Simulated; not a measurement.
# AgCl(001) slab, 2 layers: following an unstable mode, part 2 of 3

Aim: this structure of AgCl(001) slab, 2 layers is to be tested for unstable modes, and one is followed downhill.

DFT LDA, scalar-relativistic, plane waves, PAW; PAW set soft_1.

So far, highest frequency on the path or at a solved wavevector (cm⁻¹): step 2 (phonons on a q mesh) 212. Also lowest frequency on the path (cm⁻¹): step 2 -73.4.

### Step 6. Relaxation from the frozen mode

Starting from the lowest point found, all atoms and the cell are let go, so that strain and other modes of the same symmetry can join in.

input.yaml

```yaml
crystal:
  lattice:
    - [2.4765125079, 2.4765125079, 0.0]
    - [-4.9530250158, 4.9530250158, 0.0]
    - [0.0, 0.0, 31.138867113]
  atoms:
    - { symbol: Ag, position: [0.0091161807, 0.0, 0.22859081] }
    - { symbol: Ag, position: [-0.0091161807, 0.5, 0.22859081] }
    - { symbol: Ag, position: [0.5091161807, 0.25, 0.2780107932] }
    - { symbol: Ag, position: [0.4908838193, 0.75, 0.2780107932] }
    - { symbol: Cl, position: [0.4086319293, 0.25, 0.1943477876] }
    - { symbol: Cl, position: [0.5913680707, 0.75, 0.1943477876] }
    - { symbol: Cl, position: [0.0913680707, 0.5, 0.3122538156] }
    - { symbol: Cl, position: [-0.0913680707, 0.0, 0.3122538156] }
  periodic: [true, true, false]
kpoints:
  mp_grid: { grid: [6, 4, 1] }
hamiltonian:
  xc: lda
  pseudopotentials: { kind: paw, paw: { folder: soft_1 }, xc_functional: pbe }
scf:
  occupations: { method: fixed }
output:
  forces: true
  stress: true
  eigenvalues: true
  write_density: true
  write_potential: true
  elf: true
  volumetric_format: npy
relax:
  adjacent_minimum: "off"
  f_tol: 0.002
  max_steps: 120
  cell: { stress_2d_tol: 0.005 }
```

The run is started by

```bash
> dft run input.yaml --threads 8 --pin off --max-ram 16384MiB --backend cpu --events-out ev --progress --plain --runs-dir out
```

Numbers of over 12 decimals in the logs are rounded to 6 here.

Output:

```text
[...]
Crystal: 8 atoms, lattice volume = 763.913 Å³
Basis set: ecut = 420 eV, 14877 PW (Γ)
Bands: 63, of which v1, the nominal top of the filled ones, is band 52 counted from 1 (51 counted from 0)
Symmetry: 4 space group operations
[...]
k-points: 12 of 24
[...]
SCF iter   1: F=—  HF=-34012.569873 eV  |F-HF|=—  |Δ(HF+E_count)|=         —  Δρ=1.93e-2  dr2=4.85e0  ethr=3.10e-3  ⟨swp⟩=8.4  Hψ=3506  notcnv=0  defer=104
[...]
SCF iter   9: F=-34011.240293 eV  HF=-34011.240293 eV  |F-HF|=8.66e-9  |Δ(HF+E_count)|=   6.71e-8  Δρ=1.27e-6  dr2=1.13e-8  ethr=9.62e-11  ⟨swp⟩=42.0  Hψ=11281  notcnv=0
SCF 1 converged in 9 iterations: F = -34011.240293 eV  dr2 = 1.13e-8
[...]
relax step   1: F+E_penalty+E_count = -34011.24029267 eV  Δ(F+E_penalty+E_count) = +0.000e0 eV  max|allowed force component| = 1.349e-1 eV/Å  Δτ_max = 0.0000 Å  P = +1.133 N/m  Ω = 763.913 Å³  fix = [c, alpha, beta]  reactions: c +0.000 N/m; alpha +0.000 N/m/rad  (9 SCF iters, dr2 threshold 1.00e-7 eV, accepted)
Crystal: 8 atoms, lattice volume = 777.166 Å³
Basis set: ecut = 420 eV, 15145 PW (Γ)
[...]
iter 1 solved again at ethr=2.39e-6 eV; its pass at ethr=3.10e-3 eV (dr2=2.48e-3 eV) is discarded
[...]
SCF iter   5: F=-34011.263646 eV  HF=-34011.263646 eV  |F-HF|=6.31e-8  |Δ(HF+E_count)|=   3.94e-7  Δρ=5.91e-6  dr2=2.46e-7  ethr=7.69e-10  ⟨swp⟩=34.6  Hψ=11037  notcnv=0
SCF 2 converged in 5 iterations: F = -34011.263646 eV  dr2 = 2.46e-7
relax step   2: F+E_penalty+E_count = -34011.26364612 eV  Δ(F+E_penalty+E_count) = -2.335e-2 eV  max|allowed force component| = 7.046e-2 eV/Å  Δτ_max = 0.0270 Å  P = +0.121 N/m  Ω = 777.166 Å³  energy of the carried Pulay correction = -5.597e-4 eV  fix = [c, alpha, beta]  reactions: c +0.000 N/m; alpha +0.000 N/m/rad  (5 SCF iters, dr2 threshold 8.00e-7 eV, accepted)
Crystal: 8 atoms, lattice volume = 784.157 Å³
Basis set: ecut = 420 eV, 15281 PW (Γ)
[...]
SCF iter   5: F=-34011.276253 eV  HF=-34011.276254 eV  |F-HF|=2.16e-7  |Δ(HF+E_count)|=   5.45e-7  Δρ=6.21e-6  dr2=2.75e-7  ethr=2.98e-10  ⟨swp⟩=34.0  Hψ=10742  notcnv=0
SCF 3 converged in 5 iterations: F = -34011.276253 eV  dr2 = 2.75e-7
relax step   3: F+E_penalty+E_count = -34011.27625343 eV  Δ(F+E_penalty+E_count) = -1.261e-2 eV  max|allowed force component| = 6.317e-2 eV/Å  Δτ_max = 0.0359 Å  P = -0.089 N/m  Ω = 784.157 Å³  energy of the carried Pulay correction = -8.511e-4 eV  fix = [c, alpha, beta]  reactions: c +0.000 N/m; alpha +0.000 N/m/rad  (5 SCF iters, dr2 threshold 3.10e-7 eV, accepted)
[... from here on, the SCF cycles and remarks between the steps are left out ...]
relax step   4: F+E_penalty+E_count = -34011.33861657 eV  Δ(F+E_penalty+E_count) = -6.236e-2 eV  max|allowed force component| = 1.685e-1 eV/Å  Δτ_max = 0.1980 Å  P = -0.278 N/m  Ω = 813.844 Å³  energy of the carried Pulay correction = -2.060e-3 eV  fix = [c, alpha, beta]  reactions: c +0.000 N/m; alpha +0.000 N/m/rad  (9 SCF iters, dr2 threshold 2.49e-7 eV, accepted)
relax step   5: F+E_penalty+E_count = -34011.43354788 eV  Δ(F+E_penalty+E_count) = -9.493e-2 eV  max|allowed force component| = 1.875e-1 eV/Å  Δτ_max = 0.1980 Å  P = -0.529 N/m  Ω = 848.197 Å³  energy of the carried Pulay correction = -3.403e-3 eV  fix = [c, alpha, beta]  reactions: c +0.000 N/m; alpha +0.000 N/m/rad  (7 SCF iters, dr2 threshold 8.00e-7 eV, accepted)
relax step   6: F+E_penalty+E_count = -34011.45541600 eV  Δ(F+E_penalty+E_count) = -2.187e-2 eV  max|allowed force component| = 1.537e-1 eV/Å  Δτ_max = 0.1097 Å  P = +0.564 N/m  Ω = 834.746 Å³  energy of the carried Pulay correction = -2.884e-3 eV  fix = [c, alpha, beta]  reactions: c +0.000 N/m; alpha +0.000 N/m/rad  (6 SCF iters, dr2 threshold 8.00e-7 eV, accepted)
relax step   7: F+E_penalty+E_count = -34011.20731077 eV  Δ(F+E_penalty+E_count) = +2.481e-1 eV  max|allowed force component| = 4.897e-1 eV/Å  Δτ_max = 0.1928 Å  P = -0.057 N/m  Ω = 869.624 Å³  energy of the carried Pulay correction = -4.212e-3 eV  fix = [c, alpha, beta]  (8 SCF iters, dr2 threshold 8.00e-7 eV, rejected (line search))
relax step   8: F+E_penalty+E_count = -34011.47228046 eV  Δ(F+E_penalty+E_count) = -1.686e-2 eV  max|allowed force component| = 1.628e-2 eV/Å  Δτ_max = 0.0415 Å  P = -0.032 N/m  Ω = 844.787 Å³  energy of the carried Pulay correction = -3.272e-3 eV  fix = [c, alpha, beta]  reactions: c +0.000 N/m; alpha +0.000 N/m/rad  (12 SCF iters, accepted)
relax step   9: F+E_penalty+E_count = -34011.47249401 eV  Δ(F+E_penalty+E_count) = -2.136e-4 eV  max|allowed force component| = 2.308e-2 eV/Å  Δτ_max = 0.0099 Å  P = +0.103 N/m  Ω = 845.565 Å³  energy of the carried Pulay correction = -3.302e-3 eV  fix = [c, alpha, beta]  reactions: c +0.000 N/m; alpha +0.000 N/m/rad  (6 SCF iters, dr2 threshold 1.66e-8 eV, accepted)
relax step  10: F+E_penalty+E_count = -34011.47264059 eV  Δ(F+E_penalty+E_count) = -1.466e-4 eV  max|allowed force component| = 8.650e-3 eV/Å  Δτ_max = 0.0049 Å  P = -0.032 N/m  Ω = 846.949 Å³  energy of the carried Pulay correction = -3.355e-3 eV  fix = [c, alpha, beta]  reactions: c +0.000 N/m; alpha +0.000 N/m/rad  (5 SCF iters, dr2 threshold 3.33e-8 eV, accepted)
relax step  11: F+E_penalty+E_count = -34011.47273546 eV  Δ(F+E_penalty+E_count) = -9.487e-5 eV  max|allowed force component| = 2.711e-4 eV/Å  Δτ_max = 0.0031 Å  P = -0.002 N/m  Ω = 846.340 Å³  energy of the carried Pulay correction = -3.332e-3 eV  fix = [c, alpha, beta]  reactions: c +0.000 N/m; alpha +0.000 N/m/rad  (5 SCF iters, dr2 threshold 4.68e-9 eV, accepted)
relax step  12: F+E_penalty+E_count = -34011.47637899 eV  Δ(F+E_penalty+E_count) = -3.644e-3 eV  max|allowed force component| = 5.723e-4 eV/Å  Δτ_max = 0.0000 Å  P = +0.004 N/m  Ω = 846.340 Å³  fix = [c, alpha, beta]  reactions: c +0.000 N/m; alpha +0.000 N/m/rad  stress off target by 1.16e-2 N/m on what of the cell is left free  SCF on the basis re-selected at this cell (its energy is not comparable with the rows above)  (8 SCF iters)
relax step  13: F+E_penalty+E_count = -34011.47638444 eV  Δ(F+E_penalty+E_count) = -5.451e-6 eV  max|allowed force component| = 9.861e-5 eV/Å  Δτ_max = 0.0011 Å  P = +0.002 N/m  Ω = 846.550 Å³  energy of the carried Pulay correction = -7.539e-6 eV  fix = [c, alpha, beta]  reactions: c +0.000 N/m; alpha +0.000 N/m/rad  (6 SCF iters, dr2 threshold 1.79e-10 eV, accepted)
[...]
SCF iter   8: F=-34011.476392 eV  HF=-34011.476392 eV  |F-HF|=2.47e-10  |Δ(HF+E_count)|=  1.38e-10  Δρ=4.61e-9  dr2=8.67e-14  ethr=1.00e-12  ⟨swp⟩=34.5  Hψ=8283  notcnv=0
SCF 14 converged in 8 iterations: F = -34011.476392 eV  dr2 = 8.67e-14
relax step  14: F+E_penalty+E_count = -34011.47639222 eV  Δ(F+E_penalty+E_count) = -7.777e-6 eV  max|allowed force component| = 9.654e-5 eV/Å  Δτ_max = 0.0000 Å  P = +0.002 N/m  Ω = 846.550 Å³  fix = [c, alpha, beta]  reactions: c +0.000 N/m; alpha +0.000 N/m/rad  stress off target by 4.50e-3 N/m on what of the cell is left free  SCF on the basis re-selected at this cell (its energy is not comparable with the rows above)  (8 SCF iters)
[...]
SCF converged after 8 iterations
Free energy (F): -34011.476392 eV
[...]
Internal energy: -34011.476392 eV  (E = F + TS)
E sigma→0 (E₀):  -34011.476392 eV
Fermi energy:    -6.645954 eV
[...]
--- Forces (eV/Å), atoms counted from 1 ---
  atom   1  Ag     0.00002778    -0.00005274    -0.00009654
  atom   2  Ag     0.00005274    -0.00002778    -0.00009654
  atom   3  Ag    -0.00005274     0.00002778     0.00009654
  atom   4  Ag    -0.00002778     0.00005274     0.00009654
  atom   5  Cl     0.00001308    -0.00004275     0.00005510
  atom   6  Cl     0.00004275    -0.00001308     0.00005510
  atom   7  Cl    -0.00001308     0.00004275    -0.00005510
  atom   8  Cl    -0.00004275     0.00001308    -0.00005510
  max |Σ_I F_I| component: 0.00e0 eV/Å
--- 2D stress c σ (N/m, compression-positive) ---
        0.001565       0.002939       0.000000
        0.002939       0.001565       0.000000
        0.000000       0.000000       0.000000
  P = ½ c Tr σ = 0.0016 N/m
--- Band table (eV; the first three rows and the last of 12) ---
  k-point 0: bands = [... 48 lower, -7.2464, -6.9906, -6.9742, -6.6460, -4.9786, -3.0667, -2.9511, -2.7036, ... 7 higher]
  k-point 1: bands = [... 48 lower, -7.3382, -7.1911, -6.9866, -6.7552, -4.6663, -3.5464, -2.4797, -1.9888, ... 7 higher]
  k-point 2: bands = [... 48 lower, -7.3942, -7.3942, -6.8849, -6.8849, -4.0874, -4.0874, -1.5631, -1.5631, ... 7 higher]
  k-point 11: bands = [... 48 lower, -7.4313, -7.4313, -6.8193, -6.8193, -2.7989, -2.7989, -2.6061, -2.6061, ... 7 higher]
  ° read free of the cell's end (the report's vacuum.weakly_bound_levels)
--- Relaxed structure (12 steps of the walk, 11 accepted, 2 SCFs on fresh bases) ---
  F+E_penalty+E_count = -34011.47639222 eV   max|allowed force component| = 9.654e-5 eV/Å   (the final SCF, on the basis selected at the relaxed cell)
  cell:  # Å, volume = 846.5496 Å³
    - [2.682608, 2.682608, 0.0]
    - [-5.067133, 5.067133, 0.0]
    - [0.0, 0.0, 31.138867113]
  atoms:
    - { symbol: Ag, position: [0.106264, 0.023466, 0.229083] }
    - { symbol: Ag, position: [-0.106264, 0.523466, 0.229083] }
    - { symbol: Ag, position: [0.606264, 0.226534, 0.277519] }
    - { symbol: Ag, position: [0.393736, 0.726534, 0.277519] }
    - { symbol: Cl, position: [0.360650, 0.311339, 0.199172] }
    - { symbol: Cl, position: [0.639350, 0.811339, 0.199172] }
    - { symbol: Cl, position: [0.139350, 0.438661, 0.307429] }
    - { symbol: Cl, position: [-0.139350, -0.061339, 0.307429] }
```

The job ended after 1.9 min (8 threads of Arm Neoverse V1, shared host; peak memory 2.4 GiB; 15 min of CPU time).

The steps of the relaxation:

| step | energy less that of the first step (eV) | largest force component (eV/Å) | volume (Å³) |
| --- | --- | --- | --- |
| 1 | 0.0000 | 0.1349 | 763.91 |
| 2 | -0.0234 | 0.0705 | 777.17 |
| 3 | -0.0360 | 0.0632 | 784.16 |
| 4 | -0.0983 | 0.1685 | 813.84 |
| 5 | -0.1933 | 0.1875 | 848.20 |
| 6 | -0.2151 | 0.1537 | 834.75 |
| 7 | 0.0330 | 0.4897 | 869.62 |
| 8 | -0.2320 | 0.0163 | 844.79 |
| 9 | -0.2322 | 0.0231 | 845.57 |
| 10 | -0.2323 | 0.0086 | 846.95 |
| 11 | -0.2324 | 0.0003 | 846.34 |
| 12* | -0.2361 | 0.0006 | 846.34 |
| 13 | -0.2361 | 0.0001 | 846.55 |
| 14* | -0.2361 | 0.0001 | 846.55 |

Relaxation steps marked * repeat the geometry before them on a plane-wave basis chosen anew for their cell, so energy and pressure can jump there. Relaxation step 7 was tried and not accepted.

Forces are held to the 4 operations that the run works with; a distortion that breaks them can't arise in this run.

```csv
cell as run,before,after,change
a (Å),3.502,3.794,+8.3 %
b (Å),7.005,7.166,+2.3 %
```

The atoms that moved most (Å, along periodic axes as changes of fractional coordinates times the final cell, across vacuum about the mean position):

```
atom      dx      dy      dz  length
 Cl7   0.440  -0.182  -0.150   0.499
 Cl8   0.182  -0.440  -0.150   0.499
 Cl5  -0.440   0.182   0.150   0.499
 Cl6  -0.182   0.440   0.150   0.499
 Ag2  -0.380  -0.142   0.015   0.405
 Ag1   0.142   0.380   0.015   0.405
 Ag3   0.380   0.142  -0.015   0.405
 Ag4  -0.142  -0.380  -0.015   0.405
```

Numbers from this step:

```yaml
area_per_atom: 3.398 Å²
```

ELF in the bc plane at fractional x = 0.106, with atoms of Ag and Cl within 0.2 Å of it. It is the smooth field of the valence electrons, not physical close to the nuclei.

Ten even steps from '0' (0.00) to '9' (0.82), each cell a mean:
```
00000000000000000000
00000000000000000000
00000000000000000000
00000000000000000000
00000000000000000000
00000000000000000000
00000000000000000000
00000000000000000000
00000000000000000000
00000000000000000000
00000000000000000000
00000000000000000000
00000000000000000000
00000000000000000000
00000000000000000000
42000146777520001345
85100599779951113799
32210134554311221133
77522443223431101246
22125888521100000011
00001221100000000000
00000000000000000000
00000000000000000000
00000000000000000000
```
Columns run along b (7.2 Å), rows up along c (31.1 Å). Atoms in or near the plane, at fractional coordinates: Ag at (0.02, 0.23), Cl at (0.44, 0.31).

Electrostatic potential energy in the bc plane at fractional x = 0.106, with atoms of Ag and Cl within 0.2 Å of it. With pseudopotentials it is smooth inside the atoms' cores, unlike the true potential.

Ten even steps from '_' (-15 eV) to '@' (0 eV), each cell a mean:
```
@@@@@@@@@@@@@@@@@@@@@@@@@@@@@@@@@@@@@@@@
@@@@@@@@@@@@@@@@@@@@@@@@@@@@@@@@@@@@@@@@
@@@@@@@@@@@@@@@@@@@@@@@@@@@@@@@@@@@@@@@@
@@@@@@@@@@@@@@@@@@@@@@@@@@@@@@@@@@@@@@@@
@@@@@@@@@@@@@@@@@@@@@@@@@@@@@@@@@@@@@@@@
@@@@@@@@@@@@@@@@@@@@@@@@@@@@@@@@@@@@@@@@
@@@@@@@@@@@@@@@@@@@@@@@@@@@@@@@@@@@@@@@@
@@@@@@@@@@@@@@@@@@@@@@@@@@@@@@@@@@@@@@@@
@@@@@@@@@@@@@@@@@@@@@@@@@@@@@@@@@@@@@@@@
@@@@@@@@@@@@@@@@@@@@@@@@@@@@@@@@@@@@@@@@
@@@@@@@@@@@@@@@@@@@@@@@@@@@@@@@@@@@@@@@@
@@@@@@@@@@@@@@@@@@@@@@@@@@@@@@@@@@@@@@@@
@@@@@@@@@@@@@@@@@@@@@@@@@@@@@@@@@@@@@@@@
@@@@@@@@@@@@@@@@@@@@@@@@@@@@@@@@@@@@@@@@
@@@@@@@@@@@@@@@@@@@@@@@@@@@@@@@@@@@@@@@@
@@@@@@@@@@@@@@%%####%%@@@@@@@@@@@@@@@@@@
**%%@@@@@@%%--________--##########**====
====++##%%%%%%**++====++**++++++****++==
______::**####**==..____--**%%%%##++____
****##%%%%##****##%%%%%%%%@@@@@@@@%%%%**
@@@@@@@@@@@@@@@@@@@@@@@@@@@@@@@@@@@@@@@@
@@@@@@@@@@@@@@@@@@@@@@@@@@@@@@@@@@@@@@@@
@@@@@@@@@@@@@@@@@@@@@@@@@@@@@@@@@@@@@@@@
@@@@@@@@@@@@@@@@@@@@@@@@@@@@@@@@@@@@@@@@
```
Columns run along b (7.2 Å; values clipped at the 3rd and 97th percentile), rows up along c (31.1 Å). Atoms in or near the plane, at fractional coordinates: Ag at (0.02, 0.23), Cl at (0.44, 0.31).

Valence density in the bc plane at fractional x = 0.106, with atoms of Ag and Cl within 0.2 Å of it. It is the smooth field of the valence electrons, not physical close to the nuclei.

Ten steps, logarithmic in the rise over the least value, from '0' (0 e/Å³) to '9' (14 e/Å³), each cell a mean:
```
00000000000000000000
00000000000000000000
00000000000000000000
00000000000000000000
00000000000000000000
00000000000000000000
00000000000000000000
00000000000000000000
00000000000000000000
00000000000000000000
00000000000000000000
00000000000000000000
00000000000000000000
00000000000000000000
00000000000000000000
00000001221000000000
21000135555321111233
44211112333222221123
99732222234431101258
22111222111100000012
00000000000000000000
00000000000000000000
00000000000000000000
00000000000000000000
```
Columns run along b (7.2 Å), rows up along c (31.1 Å). Atoms in or near the plane, at fractional coordinates: Ag at (0.02, 0.23), Cl at (0.44, 0.31).

The distorted start has space group P2_1/c; the relaxation ends in P2_1/c.

### Step 7. The new phase in its own primitive cell

The relaxed structure is symmetrised, reduced to its primitive cell and relaxed tightly, as its phonons need.

input.yaml

```yaml
crystal:
  lattice:
    - [2.6826082872, 2.6826082872, 0.0]
    - [-5.0671334604, 5.0671334604, 0.0]
    - [0.0, 0.0, 31.138867113]
  atoms:
    - { symbol: Ag, position: [0.106264148, 0.0234657003, 0.2290826366] }
    - { symbol: Ag, position: [-0.106264148, 0.5234657003, 0.2290826366] }
    - { symbol: Ag, position: [0.606264148, 0.2265342997, 0.2775189666] }
    - { symbol: Ag, position: [0.393735852, 0.7265342997, 0.2775189666] }
    - { symbol: Cl, position: [0.3606498236, 0.3113387778, 0.1991723831] }
    - { symbol: Cl, position: [0.6393501764, 0.8113387778, 0.1991723831] }
    - { symbol: Cl, position: [0.1393501764, 0.4386612222, 0.3074292201] }
    - { symbol: Cl, position: [-0.1393501764, -0.0613387778, 0.3074292201] }
  periodic: [true, true, false]
kpoints:
  mp_grid: { grid: [6, 4, 1] }
hamiltonian:
  xc: lda
  pseudopotentials: { kind: paw, paw: { folder: soft_1 }, xc_functional: pbe }
scf:
  occupations: { method: fixed }
output:
  forces: true
  stress: true
  eigenvalues: true
relax:
  adjacent_minimum: "off"
  f_tol: 0.001
  max_steps: 60
  cell: { stress_2d_tol: 0.002 }
```

Output:

```text
[...]
Crystal: 8 atoms, lattice volume = 846.550 Å³
Basis set: ecut = 420 eV, 16595 PW (Γ)
Bands: 63, of which v1, the nominal top of the filled ones, is band 52 counted from 1 (51 counted from 0)
Symmetry: 4 space group operations
[...]
k-points: 12 of 24
[...]
atoms:
    - { symbol: Ag, position: [0.106243, 0.023469, 0.229084] }
    - { symbol: Ag, position: [-0.106243, 0.523469, 0.229084] }
    - { symbol: Ag, position: [0.606243, 0.226531, 0.277518] }
    - { symbol: Ag, position: [0.393757, 0.726531, 0.277518] }
    - { symbol: Cl, position: [0.360657, 0.311377, 0.199181] }
    - { symbol: Cl, position: [0.639343, 0.811377, 0.199181] }
    - { symbol: Cl, position: [0.139343, 0.438623, 0.307421] }
    - { symbol: Cl, position: [-0.139343, -0.061377, 0.307421] }
[key lines of the parts left out:]
SCF converged after 9 iterations
Free energy (F): -34011.476391 eV
Fermi energy:    -6.645975 eV
P = ½ c Tr σ = -0.0007 N/m
```

Elapsed: 35 s, on 8 threads; peak memory 2.4 GiB.

Little changed from the start: no atom moved by 0.005 Å and no cell edge by 0.1 %.

This step gave:

```
gap on the k-mesh  : 1.668 eV
direct gap on mesh : 1.668 eV
area per atom      : 3.399 Å²
```

The largest force component left is 0.24 meV/Å, within the tolerances set.

[end of part 2 of 3]

[Logs are printed without paths, hosts, clocks, repeated set-up lines and the standing remarks that a program may print on its own settings, such as how far it seeks lower states.]

[Hosts, paths, dates, database ids (printed as entryN), source tags and the programs' standing remarks are cut or masked in the printed files.]
